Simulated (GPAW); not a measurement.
# Ti K ELNES/XANES of Ti3Se4 (C2/m) from DFT

What does one-electron theory with a core hole give for the Ti K edge of Ti3Se4 (C2/m)?

Method: X-ray absorption from dipole matrix elements to empty bands, plane-wave PAW LDA, in GPAW 26.7.0.

**1. The structure**

Symmetry: C2/m, No. 12, monoclinic system. The conventional cell has a = 13.628 Å, b = 3.605 Å, c = 6.477 Å, α = 90.00°, β = 117.65°, γ = 90.00°. Nearest to Se lie 4 Ti at 2.54 to 2.60 Å. Nearest to Se lie 5 Ti at 2.64 to 2.80 Å. Ti has 6 Se at 2.54 to 2.80 Å nearest. Nearest to Ti lie 6 Se at 2.60 to 2.64 Å. Farther neighbours and most contacts between anions are not listed.

As a file:

```
Se Ti
1.0
     6.81384   -1.80230    0.00000
     6.81384    1.80230    0.00000
    -3.00587    0.00000    5.73755
Se Ti
4 3
Direct
  0.11235 0.11235 0.45201
  0.88765 0.88765 0.54799
  0.36495 0.36495 0.02906
  0.63505 0.63505 0.97094
  0.25249 0.25249 0.29648
  0.74751 0.74751 0.70352
  0.00000 0.00000 0.00000
```

**2. Ground state of the crystal**

The ground state comes first: it tells whether the system has a gap, which decides how the excited electron is treated.

File scf.py:

```python
import numpy as np
from ase import Atoms
from ase.parallel import parprint, paropen
from gpaw import GPAW, PW, FermiDirac, Mixer, MixerDif, setup_paths
from gpaw.test import gen
setup_paths.insert(0, '.')
gen('Ti', name='nch1s', xcname='LDA', corehole=(1, 0, 0), write_xml=True)
from gpaw.mpi import world
world.barrier()

atoms = Atoms('Se4Ti3',
    cell=[[6.8138395, -1.80230461, 0],
     [6.8138395, 1.80230461, 0],
     [-3.00586877, 0, 5.73754526]],
    scaled_positions=[[0.11235452, 0.11235452, 0.45201228],
     [0.88764548, 0.88764548, 0.54798772],
     [0.36495312, 0.36495312, 0.02905775],
     [0.63504688, 0.63504688, 0.97094225],
     [0.25248654, 0.25248654, 0.29647724],
     [0.74751346, 0.74751346, 0.70352276],
     [0, 0, 0]],
    pbc=True)
atoms.calc = calc = GPAW(legacy_gpaw=True, mode=PW(430, force_complex_dtype=True), xc='LDA', setups={4: 'nch1s'},
    kpts={'size': (6, 6, 4), 'gamma': True}, occupations=FermiDirac(0.05),
    charge=0, mixer=Mixer(0.1, 5, 50), maxiter=150,
    convergence={'density': 0.0001, 'eigenstates': 1e-6}, txt='scf.txt')
energy = atoms.get_potential_energy() + calc.get_reference_energy()
ef = calc.get_fermi_level()
out = dict(energy=energy, fermi=ef, forces=atoms.get_forces().tolist())
parprint(f'all-electron energy {energy:.4f} eV, Fermi level {ef:.4f} eV')
ev = np.array([[calc.get_eigenvalues(k, s) for k in range(len(calc.get_ibz_k_points()))] for s in range(calc.get_number_of_spins())])
out['homo'], out['lumo'], out['counts'] = ev[ev < ef].max(), ev[ev > ef].min(), sorted(set((ev < ef).sum((0, 2)).tolist()))
out['filled'] = (ev[:, 0] < ef).sum(1).tolist()
import json
with paropen('out.json', 'w') as f:
    json.dump(out, f)
```

Started as:

```sh
> OMP_NUM_THREADS=1 mpirun -n 4 gpaw python scf.py
```

Numbers of over 12 decimals in the logs are rounded to 6 here.

Log:

```text
Input parameters:
  convergence: {density: 0.0001,
                eigenstates: 1e-06}
  kpts: {gamma: True,
         size: (6, 6, 4)}
  maxiter: 150
  mixer: {backend: pulay,
          beta: 0.1,
          method: separate,
          nmaxold: 5,
          weight: 50}
  mode: {ecut: 430.0,
         force_complex_dtype: True,
         name: pw}
  occupations: {fixmagmom: False,
                name: fermi-dirac,
                width: 0.05}
  setups: {4: nch1s}

Initialize ...

[... PAW data sets ...]

Reference energy: -333590.541734  # eV

Spin-paired calculation

[... convergence settings ...]
Symmetries present (total): 2
  [... symmetry matrices ...]

144 k-points: 6 x 6 x 4 Monkhorst-Pack grid + [1/12,1/12,1/8]
47 k-points in the irreducible part of the Brillouin zone
       k-points in crystal coordinates                weights
   0:     0.00000000    0.00000000    0.00000000          1/144
   1:     0.00000000    0.00000000    0.25000000          2/144
   2:     0.00000000    0.00000000    0.50000000          1/144
   3:     0.16666667   -0.16666667    0.00000000          2/144
   4:     0.16666667   -0.16666667    0.25000000          4/144
   5:     0.16666667   -0.16666667    0.50000000          2/144
   6:     0.16666667    0.00000000   -0.25000000          4/144
   7:     0.16666667    0.00000000    0.00000000          4/144
   8:     0.16666667    0.00000000    0.25000000          4/144
   9:     0.16666667    0.00000000    0.50000000          4/144
          ...
  46:     0.50000000    0.50000000    0.50000000          1/144

Wave functions: Plane wave expansion
  Cutoff energy: 430.000 eV
  Number of coefficients (min, max): 2831, 2876
  Pulay-stress correction: 0.000000 eV/Ang^3 (de/decut=0.000000)
  Using FFTW library
  Wavefunction extrapolation:
    Improved wavefunction reuse through dual PAW basis

Occupation numbers: Fermi-Dirac:
  width: 0.0500  # eV

Eigensolver
   Davidson(niter=2)

Densities:
  Coarse grid: 35*35*32 grid
  Fine grid: 70*70*64 grid
  Total Charge: 0.000000

Density mixing:
  Method: separate
  Backend: pulay
  Linear mixing parameter: 0.1
  old densities: 5
  Width of damping distribution: 1.1
  Damping of long wavelength oscillations: 50

[... Hamiltonian set-up ...]
Number of atoms: 7
Number of atomic orbitals: 55
Number of bands in calculation: 40
Number of valence electrons: 60
Bands to converge: occupied

... initialized

Initializing position-dependent things.

Density initialized from atomic densities
Creating initial wave functions:
  40 bands from LCAO basis set

                     Se
                          Ti

       Se                       Se
             Ti

       Ti          Se

Atomic positions and initial magnetic moments

Positions:
   0 Se     0.172442   -0.000000    2.593441    ( 0.0000,  0.0000,  0.0000)
   1 Se    10.449368   -0.000000    3.144104    ( 0.0000,  0.0000,  0.0000)
   2 Se     4.886120    0.000000    0.166720    ( 0.0000,  0.0000,  0.0000)
   3 Se     5.735690    0.000000    5.570825    ( 0.0000,  0.0000,  0.0000)
   4 Ti     2.549634   -0.000000    1.701052    ( 0.0000,  0.0000,  0.0000)
   5 Ti     8.072176   -0.000000    4.036494    ( 0.0000,  0.0000,  0.0000)
   6 Ti     0.000000    0.000000    0.000000    ( 0.0000,  0.0000,  0.0000)

Unit cell:
           periodic     x           y           z      points  spacing
  1. axis:    yes    6.813840   -1.802305    0.000000    35     0.0987
  2. axis:    yes    6.813840    1.802305    0.000000    35     0.0987
  3. axis:    yes   -3.005869    0.000000    5.737545    32     0.1793

  Lengths:   7.048171   7.048171   6.477243
  Angles:  116.656285 116.656285  29.631604

Effective grid spacing dv^(1/3) = 0.1532

iter:   1   -48.032950
iter:   2   -47.881135   -1.19  -1.30
iter:   3   -47.721686   -2.11  -1.34
iter:   4   -47.475047   -0.96  -1.39
iter:   5   -47.417497   -2.23  -1.82
iter:   6   -47.606788   -1.08  -1.80
iter:   7   -47.383575   -1.59  -1.76
iter:   8   -47.391463   -2.25  -2.24
iter:   9   -47.382432c  -2.23  -2.27
iter:  10   -47.375048c  -3.81  -2.50
iter:  11   -47.377516c  -2.74  -2.76
iter:  12   -47.375706c  -3.90  -2.74
iter:  13   -47.374448c  -3.25  -2.85
iter:  14   -47.374209c  -4.69  -3.26
iter:  15   -47.374216c  -4.46  -3.47
iter:  16   -47.374125c  -4.81  -3.45
iter:  17   -47.374164c  -5.69  -3.76
iter:  18   -47.374083c  -6.04c -3.81
iter:  19   -47.374101c  -5.93  -3.92
iter:  20   -47.374102c  -6.03c -4.10c

Converged after 20 iterations.

Dipole moment: (0.000000, 0.000000, 0.000000) |e|*Ang

Energy contributions relative to reference atoms: (reference = -333590.541734)

Kinetic:        +43.476029
Potential:      -44.638673
External:        +0.000000
XC:             -45.889595
Entropy (-ST):   -0.063253
Local:           -0.290237
SIC:             +0.000000
--------------------------
Free energy:    -47.405728
Extrapolated:   -47.374102

Showing only first 2 kpts
 Kpt  Band  Eigenvalues  Occupancy
  0    28      6.59718    2.00000
  0    29      7.01735    1.99992
  0    30      7.28478    1.98430
  0    31      7.60453    0.34860

  1    28      6.50847    2.00000
  1    29      7.27512    1.98704
  1    30      7.75699    0.01981
  1    31      7.77201    0.01471

Fermi level: 7.52676

No gap
No difference between direct/indirect transitions

Forces in eV/Ang:
  0 Se    0.23068    0.00000   -0.25610
  1 Se   -0.23068    0.00000    0.25610
  2 Se    0.13348    0.00000   -0.05226
  3 Se   -0.13348    0.00000    0.05226
  4 Ti   -0.17434    0.00000   -0.10214
  5 Ti    0.17434    0.00000    0.10214
  6 Ti    0.00000    0.00000    0.00000
Scalar-relativistic atomic LDA calculation for Ti (Titanium, Z=22)
Core hole in 1s state (1s occupation: 2.0)
600 radial gridpoints.
|------------------------------------------------|
|------------------------------------------------|
[... the atom generator's iteration count ...]

Energy contributions:
-------------------------
Kinetic:     +858.169401
XC:           -40.035523
Potential:  -1669.760805
-------------------------
Total:       -851.626927

state      eigenvalue         ekin         rmax
-----------------------------------------------
1s^2.0 :  -178.412898   235.142209        0.046
2s^2.0 :   -19.674824    40.676506        0.270
2p^6.0 :   -16.315972    39.591103        0.219
3s^2.0 :    -2.287902     8.427789        0.869
3p^6.0 :    -1.425558     7.161594        0.900
3d^2.0 :    -0.164024     3.704740        0.977
4s^2.0 :    -0.168799     0.875365        2.882
4p^0.0 :    -0.056429     0.465286        3.811
-----------------------------------------------
(units: Bohr and Hartree)

Generating PAW setup
Kinetic energy of the core from tauc = 793.509929
Cutoffs:
rc(s)=2.400
rc(p)=2.000
rc(d)=2.000
rc(vbar)=1.800
rc(comp)=2.300
rc(nct)=2.400

Kinetic energy of the core states: 789.184048
Charge: 0.0
Core electrons: 10.0
Valence electrons: 12.0
Pseudo-core charge: 0.000001
Shape function alpha=1.890
Pseudo-electron charge 6.382666
state    eigenvalue         norm
--------------------------------
3s(2) :    -2.287902     0.302066
4s(2) :    -0.168799     0.990650
3p(6) :    -1.425558     0.436626
4p(0) :    -0.056429     0.981035
3d(2) :    -0.164024     0.588737
*d    :     0.835976
--------------------------------

Diagonalizing with gridspacing h=0.050

state   all-electron     PAW
-------------------------------
3s:      -2.287902    -2.288205
3p:      -1.425558    -1.426242
3d:      -0.164024    -0.164519
*f:                    0.065395
-------------------------------
all-electron energy -333637.9158 eV, Fermi level 7.5268 eV
```

Wall time 1.7 min (4 MPI ranks of AMD EPYC 7571, shared host); peak memory 0.27 GiB; 6.8 min of CPU time.

The mesh shows no gap, so the system is treated as a metal and the core electron is put at the Fermi level (neutral cell).

**3. Supercell without a hole, the energy reference**

The photon energy needs a difference of total energies, so the cell and mesh of the coming hole run are first run without a hole.

File scf.py:

```python
import numpy as np
from ase import Atoms
from ase.parallel import parprint, paropen
from gpaw import GPAW, PW, FermiDirac, Mixer, MixerDif, setup_paths
from gpaw.test import gen
setup_paths.insert(0, '.')
gen('Ti', name='nch1s', xcname='LDA', corehole=(1, 0, 0), write_xml=True)
from gpaw.mpi import world
world.barrier()

atoms = Atoms('Se8Ti6',
    cell=[[6.8138395, -1.80230461, 0],
     [3.80797074, 1.80230461, 5.73754526],
     [0, -7.20921844, 0]],
    scaled_positions=[[0.77269676, 0.45201228, 0.16982888],
     [0.77269676, 0.45201228, 0.66982888],
     [0.22730324, 0.54798772, 0.83017112],
     [0.22730324, 0.54798772, 0.33017112],
     [0.70084849, 0.02905775, 0.83205231],
     [0.70084849, 0.02905775, 0.33205231],
     [0.29915151, 0.97094225, 0.16794769],
     [0.29915151, 0.97094225, 0.66794769],
     [0.20849584, 0.29647724, 0.02199535],
     [0.20849584, 0.29647724, 0.52199535],
     [0.79150416, 0.70352276, 0.97800465],
     [0.79150416, 0.70352276, 0.47800465],
     [0, 0, 0],
     [0, 0, 0.5]],
    pbc=True)
atoms.calc = calc = GPAW(legacy_gpaw=True, mode=PW(430, force_complex_dtype=True), xc='LDA', setups={8: 'nch1s'},
    kpts={'size': (3, 3, 3), 'gamma': True}, occupations=FermiDirac(0.1),
    charge=0, mixer=Mixer(0.1, 5, 50), maxiter=150,
    convergence={'density': 0.0001, 'eigenstates': 1e-6}, txt='scf.txt')
energy = atoms.get_potential_energy() + calc.get_reference_energy()
ef = calc.get_fermi_level()
out = dict(energy=energy, fermi=ef, forces=atoms.get_forces().tolist())
parprint(f'all-electron energy {energy:.4f} eV, Fermi level {ef:.4f} eV')
ev = np.array([[calc.get_eigenvalues(k, s) for k in range(len(calc.get_ibz_k_points()))] for s in range(calc.get_number_of_spins())])
out['homo'], out['lumo'], out['counts'] = ev[ev < ef].max(), ev[ev > ef].min(), sorted(set((ev < ef).sum((0, 2)).tolist()))
out['filled'] = (ev[:, 0] < ef).sum(1).tolist()
import json
with paropen('out.json', 'w') as f:
    json.dump(out, f)
```

Log:

```text
Input parameters:
  convergence: {density: 0.0001,
                eigenstates: 1e-06}
  kpts: {gamma: True,
         size: (3, 3, 3)}
  maxiter: 150
  mixer: {backend: pulay,
          beta: 0.1,
          method: separate,
          nmaxold: 5,
          weight: 50}
  mode: {ecut: 430.0,
         force_complex_dtype: True,
         name: pw}
  occupations: {fixmagmom: False,
                name: fermi-dirac,
[...]
4s(2) :    -0.168799     0.990650
3p(6) :    -1.425558     0.436626
4p(0) :    -0.056429     0.981035
3d(2) :    -0.164024     0.588737
*d    :     0.835976
--------------------------------

Diagonalizing with gridspacing h=0.050

state   all-electron     PAW
-------------------------------
3s:      -2.287902    -2.288205
3p:      -1.425558    -1.426242
3d:      -0.164024    -0.164519
*f:                    0.065395
-------------------------------
all-electron energy -667275.8471 eV, Fermi level 7.5110 eV
[key lines of the parts left out:]
Converged after 20 iterations.
Dipole moment: (-0.000000, 0.000000, -0.000000) |e|*Ang
Free energy:    -94.985064
Fermi level: 7.51102
```

It took 2 min on 4 MPI ranks; peak memory 0.33 GiB.

Reference energy: -667275.847 eV with the cores included.

(Part 1 of 3 ends here.)

[Banner, clock and machine lines of the logs are left out without a mark of their own.]

[Logs are printed without paths, hosts, clocks, repeated set-up lines and the standing remarks that a program may print on its own settings, such as how far it seeks lower states.]

[Hosts, paths, dates, database ids (printed as entryN), source tags and the programs' standing remarks are cut or masked in the printed files.]

[Lists of maxima count a maximum above −3 eV only where it reaches 4 % of the highest in the window and stands out from its surroundings by 2 % of it (1.5 % where it reaches 55 %); shoulders and weaker maxima are passed over, and of the rest the first, up to two pre-edge ones and the few strongest are named.]
